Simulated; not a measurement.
# Quasiparticle gap of H6PbCNCl3 (CH3NH3PbCl3)

How far does one-shot GW move the PBEsol gap of H6PbCNCl3 (CH3NH3PbCl3)?

Main program and level: unnamed code; PBEsol, then G0W0 on it, plane waves, PAW.

The structure was built from a prototype and need not be the compound's stable phase.

### Step 1. The starting structure

The cell holds 12 atoms: 1 C, 1 N, 6 H, 1 Pb and 3 Cl. Cell: a = 5.582 Å, b = 5.711 Å, c = 5.524 Å, α = 90.2°, β = 89.8°, γ = 89.3°.

The structure was relaxed with PBEsol-D3(BJ). The runs that relaxed it are not among those shown. Spin-orbit coupling is left out unless a step names it. The default PAW set here is soft_2. Its files were made with PBE.

### Step 2. The PBEsol band structure

Levels along a band path and on the mesh show where this functional puts the band edges.

This step: DFT, PBEsol, plane waves, PAW.

File input.yaml:

```yaml
crystal:
  lattice:
    - [5.582027928, 0.0346817543, 0.0092765605]
    - [0.0346817543, 5.7106052944, -0.0110804417]
    - [0.0092765605, -0.0110804417, 5.5237935284]
  atoms:
    - { symbol: C, position: [0.8997534352, 0.9517575239, 0.999074878] }
    - { symbol: "N", position: [0.1380891441, 0.0603510891, 0.0010184688] }
    - { symbol: H, position: [0.9234559181, 0.7607875493, 0.9946526685] }
    - { symbol: H, position: [0.2371956657, 1.0138683877, 0.8468235856] }
    - { symbol: H, position: [0.8024549966, 0.0098064577, 0.8372042006] }
    - { symbol: H, position: [0.1304264579, 0.2421955577, 0.0044040272] }
    - { symbol: H, position: [0.801970655, 0.0041400868, 0.1637722649] }
    - { symbol: H, position: [0.2363759357, 1.0100344805, 0.1532891702] }
    - { symbol: Pb, position: [0.48373027, 0.4928763417, 0.4997650585] }
    - { symbol: Cl, position: [0.4179772021, 0.5440530184, -0.0003547467] }
    - { symbol: Cl, position: [0.437663249, -0.0126054413, 0.5008884755] }
    - { symbol: Cl, position: [-0.0196179633, 0.4218929459, 0.4991461978] }
kpoints:
  mp_grid: { grid: [4, 4, 4] }
  band_path:
    path:
      - [[0.0, 0.0, 0.0], [0.5, 0.0, 0.0], [0.5, 0.5, 0.0], [0.0, 0.0, 0.0], [0.5, 0.5, 0.5], [0.5, 0.0, 0.0]]
      - [[0.5, 0.5, 0.0], [0.5, 0.5, 0.5]]
    npoints: 10
hamiltonian:
  xc: pbesol
scf:
  occupations: { method: fermi_dirac, width: 0.02 }
  n_extra_bands: 8
output:
  eigenvalues: true
  write_density: true
  write_potential: true
  elf: true
  volumetric_format: npy
```

Launch:

```bash
$ dft run input.yaml --threads 3 --pin off --max-ram 92160MiB --backend cuda --events-out ev --progress --plain --runs-dir out --devices 1 --max-vram 13GiB  # rebuilt from the run's record
```

Numbers of over 12 decimals in the logs are rounded to 6 here.

Output:

```text
scf.n_extra_bands = 8 over 25 filled bands (N_el = 50.0): the run solves 33 bands
GPUs: using 1 of 1 available (devices: 1).
Engine: dft, x86_64-unknown-linux-gnu
Pseudopotentials: kind: paw
Pseudopotential: C, paw, valence charge 4, recommended cutoff 420 eV (normal), C.paw
Pseudopotential: N, paw, valence charge 5, recommended cutoff 420 eV (normal), N.paw
Pseudopotential: H, paw, valence charge 1, recommended cutoff 420 eV (normal), H.paw
Pseudopotential: Pb, paw, valence charge 14, recommended cutoff 420 eV (normal), Pb.paw
Pseudopotential: Cl, paw, valence charge 7, recommended cutoff 420 eV (normal), Cl.paw
Functional definition: PBEsol
  exchange = pbesol_x
  correlation = pbesol_c
device memory: the entry about to start is reckoned to put 3.2 GiB on a device that reports 51.2 GiB free (of which the cap on the GPU budget leaves the run 13.0 GiB)
GPU FFT provider: cuFFT
GPU libraries: cuBLAS 13.8.2, cuFFT 12.4.0, cuSOLVER 12.3.4
Crystal: 12 atoms, lattice volume = 176.073 Å³
Basis set: ecut = 420 eV, 3445 PW (Γ)
Bands: 33, of which v1, the nominal top of the filled ones, is band 25 counted from 1 (24 counted from 0)
Symmetry: 1 space group operations
Space group: P1 (ITA 1), of the structure as read, at distance tolerance 5.6e-5 Å
k-points: 36 of 64 (time reversal used)
Non-local potential: C, projectors of the file, l = 0: 2, l = 1: 2, l = 2: 1
Non-local potential: N, projectors of the file, l = 0: 2, l = 1: 2, l = 2: 1
Non-local potential: H, projectors of the file, l = 0: 2, l = 1: 1
Non-local potential: Pb, projectors of the file, l = 0: 2, l = 1: 2, l = 2: 2, l = 3: 2
Non-local potential: Cl, projectors of the file, l = 0: 2, l = 1: 2, l = 2: 2
PAW form: soft (Blöchl's): semilocal exchange-correlation on the pseudo side does not see the compensation charge
PAW frozen core: C, regenerated for the run's functional, and the local potential with it (the file was generated under x = pbe(κ = 0.804, μ = 0.219515), c = pbe(β = 0.066725))
PAW frozen core: N, regenerated for the run's functional, and the local potential with it (the file was generated under x = pbe(κ = 0.804, μ = 0.219515), c = pbe(β = 0.066725))
PAW frozen core: Pb, regenerated for the run's functional, and the local potential with it (the file was generated under x = pbe(κ = 0.804, μ = 0.219515), c = pbe(β = 0.066725))
PAW frozen core: Cl, regenerated for the run's functional, and the local potential with it (the file was generated under x = pbe(κ = 0.804, μ = 0.219515), c = pbe(β = 0.066725))
PAW one-centre angular grid: C, 110 points (default); XC on 64 Gauss nodes
PAW one-centre angular grid: N, 110 points (default); XC on 64 Gauss nodes
PAW one-centre angular grid: H, 110 points (default); XC on 64 Gauss nodes
PAW one-centre angular grid: Pb, 590 points (default); XC on 64 Gauss nodes
PAW one-centre angular grid: Cl, 110 points (default); XC on 64 Gauss nodes
Initial density: superposition of atomic densities (neutral atoms: chi_scale 0, normalization atom), corrected by the library's trained network
Initial wavefunctions: pseudopotential atomic-orbital guess
GPU buffer pool allocated for 64000 grid points (all kernels)
GPU transforms: local potential and band sums: pruned to the plane-wave sphere, on 40×40×40
Functional: x = pbesol(κ = 0.804, μ = 0.123457), c = pbesol(β = 0.046)
SCF iter   1: F=—  HF=-15663.794051 eV  |F-HF|=—  |Δ(HF+E_count)|=         —  Δρ=4.29e-3  dr2=3.21e-2  ethr=1.77e-3  ⟨swp⟩=8.3  Hψ=6261  notcnv=0  defer=2
preconditioner: auto → Resta (q_TF=auto, 2.212 Å⁻¹)  ε∞=2.9  [insulator: Δε(μ)=2.402 eV  Ē_g=14.384 eV  σ=0.020 eV  W_gap=1.00  n_scr=28 (ndim 8)  ℏωp=19.8 eV  f_vac=0.090  D(μ)=0.00/eV (n_scr^D=0)  ε∞_Penn≈2.9]
SCF iter   2: F=—  HF=-15663.787636 eV  |F-HF|=—  |Δ(HF+E_count)|=   6.42e-3  Δρ=1.85e-3  dr2=4.86e-3  ethr=6.41e-5  ⟨swp⟩=2.2  Hψ=2514  notcnv=0  defer=92
SCF iter   3: F=—  HF=-15663.787420 eV  |F-HF|=—  |Δ(HF+E_count)|=   2.16e-4  Δρ=5.32e-4  dr2=5.43e-4  ethr=9.72e-6  ⟨swp⟩=2.0  Hψ=1800  notcnv=0  defer=92
SCF iter   4: F=—  HF=-15663.787549 eV  |F-HF|=—  |Δ(HF+E_count)|=   1.29e-4  Δρ=1.73e-4  dr2=5.39e-5  ethr=1.09e-6  ⟨swp⟩=2.0  Hψ=1954  notcnv=0  defer=92
SCF iter   5: F=—  HF=-15663.787533 eV  |F-HF|=—  |Δ(HF+E_count)|=   1.59e-5  Δρ=5.84e-5  dr2=5.83e-6  ethr=1.08e-7  ⟨swp⟩=2.0  Hψ=1975  notcnv=0  defer=92
SCF iter   6: F=—  HF=-15663.787545 eV  |F-HF|=—  |Δ(HF+E_count)|=   1.17e-5  Δρ=1.12e-5  dr2=3.68e-7  ethr=1.17e-8  ⟨swp⟩=2.0  Hψ=1680  notcnv=0  defer=92
SCF iter   7: F=-15663.787546 eV  HF=-15663.787545 eV  |F-HF|=4.78e-8  |Δ(HF+E_count)|=   8.70e-7  Δρ=3.17e-6  dr2=3.23e-8  ethr=2.00e-10  ⟨swp⟩=9.8  Hψ=4697  notcnv=0
SCF 1 converged in 7 iterations: F = -15663.787546 eV  dr2 = 3.23e-8
  greatest PAW one-centre occupation: 0.982 electrons in one spin orbital (limit 2), on the Pb atom at site 8 (counted from 0), in its partial waves of l = 2
device memory: the entry about to start is reckoned to put 2.1 GiB on a device that reports 33.4 GiB free (of which the cap on the GPU budget leaves the run 13.0 GiB)
NSCF: frozen V_eff on 62 k-points
SCF converged after 7 iterations
Free energy (F): -15663.787546 eV
Harris-Foulkes:  -15663.787545 eV  (|F-HF|=4.78e-8)
Internal energy: -15663.787546 eV  (E = F + TS)
E sigma→0 (E₀):  -15663.787546 eV
Fermi energy:    3.896653 eV
--- Per-component energies (eV) ---
  E_band       = -303.125543
  E_kinetic    = 1073.824048
  E_local      = -2970.367785  (includes V_loc(G=0)·N_el)
  E_nonlocal   = 522.167715
  E_hartree    = 1061.482205
  E_xc         = -696.137445
  E_vxc        = -699.288047  (∫ρ·V_xc dr)
  E_paw        = -12399.599476  (= ΣΔE_a)
  E_vpaw       = -352.419209  (= ΣTr[D̂ρ^β])
  E_aug_tail   = -0.007139  (compensation charges beyond the density's cutoff)
  E_ewald      = -2255.496282
  E_core_change = 0.346612  (= ΣΔE_core)
  E_smearing   = -0.000000  (= −TS)
  E_closure    = -0.000000  (closes the sum)
  Σ components = -15663.787546   (vs F -15663.787546, Δ=0.00e0)
--- Band table (eV; the first three rows and the last of 36) ---
  k-point 0: bands = [... 21 lower, 0.5051, 0.5942, 0.8405, 0.9284, 6.8967, 7.8440, 8.1513, 8.3885, ... 4 higher]
  k-point 1: bands = [... 21 lower, 0.4666, 0.6093, 0.8639, 0.9862, 7.1088, 7.5112, 7.7696, 8.4704, ... 4 higher]
  k-point 2: bands = [... 21 lower, 0.5914, 0.7566, 0.8690, 1.4305, 6.1358, 7.6362, 8.2937, 8.3751, ... 4 higher]
  k-point 35: bands = [... 21 lower, 0.6285, 1.0367, 1.0616, 2.6779, 5.1195, 5.1541, 5.4233, 8.4100, ... 4 higher]
```

It took 4.8 s on 1 × NVIDIA H100 80GB HBM3 (shared by 6 runs) with 3 threads of AMD EPYC 7R13 (Zen 3), shared host; peak memory 1 GiB; 11 s of CPU time.

The column dr2 measures how far the density is from self-consistency, as an energy; F and HF (Harris–Foulkes) agree once it is small.

Numbers from this step:

| Property | Result |
| --- | --- |
| filled bands | 25 |
| gap | 2.425 eV |
| valence top at | R |
| conduction bottom at | k = (0.500, 0.500, 0.400) |
| least direct gap | 2.442 eV |

Over mesh and path the gap is 2.425 eV, from k = (0.500, 0.500, 0.500) to k = (0.500, 0.500, 0.400). The least direct gap found is 2.442 eV, at k = (0.500, 0.500, 0.500). On the 4×4×4 mesh alone the same run gives 2.442 eV, so that mesh misses an edge of PBEsol: 2.442 − 2.425 = +0.017 eV.

Electronic bands along the path, in eV, zero at the top of the highest nominally filled band:

```csv
point,band 22,band 23,band 24,band 25,band 26,band 27,band 28,band 29
Γ,-2.17,-2.08,-1.84,-1.75,4.22,5.17,5.47,5.71
halfway,-2.14,-1.93,-1.90,-1.68,4.30,4.83,5.30,5.35
X,-2.12,-1.97,-1.85,-1.02,3.38,4.73,5.18,5.30
halfway,-2.19,-1.99,-1.70,-0.90,3.12,4.16,5.07,5.16
M,-2.17,-2.01,-1.59,-0.61,2.83,2.98,4.99,5.64
halfway,-2.14,-1.92,-1.83,-1.57,4.07,4.40,4.95,5.20
Γ,-2.17,-2.08,-1.84,-1.75,4.22,5.17,5.47,5.71
halfway,-2.14,-1.90,-1.75,-1.44,3.80,4.06,4.50,5.45
R,-2.05,-1.64,-1.62,0.00,2.44,2.48,2.75,5.73
halfway,-2.09,-1.85,-1.68,-0.72,2.85,3.86,4.26,5.61
X,-2.12,-1.97,-1.85,-1.02,3.38,4.73,5.18,5.30
jump to M,-2.17,-2.01,-1.59,-0.61,2.83,2.98,4.99,5.64
halfway,-2.04,-1.79,-1.61,-0.43,2.58,2.72,4.01,5.88
R,-2.05,-1.64,-1.62,0.00,2.44,2.48,2.75,5.73
```

Valence density in the ab plane at fractional z = 0.001, with atoms of C and N and H and Cl within 0.2 Å of it. It is the smooth field of the valence electrons, not physical close to the nuclei.

Ten even steps from '_' (0.0 e/Å³) to '@' (3.6 e/Å³), each cell a mean:
```
------::______________..--====
::..____________________::====
..______________________..====
..________________________----
________..::--::..__________..
________::======::____________
______..--==__----..__________
________::==--==::____________
________..::--::..____________
____________..________________
__..::________________________
__--==..______________________
..++##--______________________
--%%@@**..______________......
++%%@@**..____________..--==--
```
Columns run along a (5.6 Å), rows up along b (5.7 Å). Atoms in or near the plane, at fractional coordinates: C at (0.90, 0.95), N at (0.14, 0.06), H at (0.92, 0.76), H at (0.13, 0.24), Cl at (0.42, 0.54).

ELF in the ab plane at fractional z = 0.001, with atoms of C and N and H and Cl within 0.2 Å of it. It is the smooth field of the valence electrons, not physical close to the nuclei.

Values in units of 1e-1, 15 rows by 15 columns, each cell a mean:
```
 7.2  7.1  6.4  6.5  4.8  1.7  0.2  0.0  0.1  0.6  2.6  5.1  4.4  0.7  2.0
 6.0  3.3  2.7  2.4  1.2  0.4  0.2  0.3  0.1  0.2  1.2  3.4  5.2  6.2  7.2
 8.4  2.8  0.5  0.3  0.6  1.7  3.2  3.5  1.7  0.3  0.5  3.3  7.9  9.7  9.8
 9.4  3.1  0.3  1.6  4.7  7.0  7.7  7.5  5.8  2.0  0.3  2.6  8.7  9.9 10.0
 7.4  1.2  1.1  5.3  8.1  8.7  8.8  8.7  8.1  5.5  1.2  0.9  6.2  9.7  9.8
 1.9  0.4  3.0  7.4  8.7  8.3  7.0  8.1  8.7  7.5  3.3  0.4  1.5  5.4  5.9
 0.2  0.6  4.4  7.9  8.7  6.9  3.3  6.6  8.7  8.1  5.0  1.0  0.2  0.5  0.5
 0.1  0.6  3.6  7.4  8.7  8.0  6.2  7.8  8.7  7.9  5.2  1.4  0.1  0.0  0.0
 0.2  0.6  1.4  4.5  7.7  8.6  8.6  8.7  8.4  7.0  4.1  1.0  0.1  0.0  0.0
 2.5  4.7  3.5  1.8  3.7  6.8  7.9  7.8  7.0  4.8  1.8  0.3  0.0  0.0  0.2
 6.8  9.6  9.3  5.3  1.2  2.0  4.2  4.9  3.7  1.5  0.3  0.1  0.1  0.1  0.8
 7.0  9.7  9.8  8.1  2.7  0.4  0.5  1.0  0.5  0.1  0.1  0.5  0.6  0.4  1.2
 6.3  8.4  8.4  7.2  4.0  1.0  0.1  0.1  0.0  0.2  1.0  2.5  3.1  2.2  2.3
 7.6  4.8  2.0  5.4  5.5  2.4  0.4  0.0  0.0  0.6  2.6  5.0  6.1  5.1  5.1
 9.0  6.3  3.3  6.6  6.4  3.0  0.5  0.0  0.1  0.9  3.4  6.2  6.7  3.9  4.9
```
Columns run along a (5.6 Å), rows up along b (5.7 Å). Atoms in or near the plane, at fractional coordinates: C at (0.90, 0.95), N at (0.14, 0.06), H at (0.92, 0.76), H at (0.13, 0.24), Cl at (0.42, 0.54).

(Continued in part 2 of 2.)

[Paths, hosts, dates, memory and timing lines, banners, echoed tables and standing remarks are left out of the program output.]

[Logs are printed without paths, hosts, clocks, repeated set-up lines and the standing remarks that a program may print on its own settings, such as how far it seeks lower states.]

[Runs of the session that timed out or met a known fault of the program may be left out.]

[Cells called generated may have been cut or substituted from an entry of the Crystallography Open Database or the Materials Project.]

[Hosts, paths, dates, database ids (printed as entryN), source tags and the programs' standing remarks are cut or masked in the printed files.]

[Where an RPA ε∞ is given, it is that of the G0W0 mesh and is not shown converged in it. Names of k-points follow the symmetry that the program found, which can be lower than the space group named. Band edges on a path are those of the sampled points; other points can move an edge, and change direct to indirect where valleys lie close.]

[Hybrid gaps are those of their k-mesh and are not shown converged in it.]
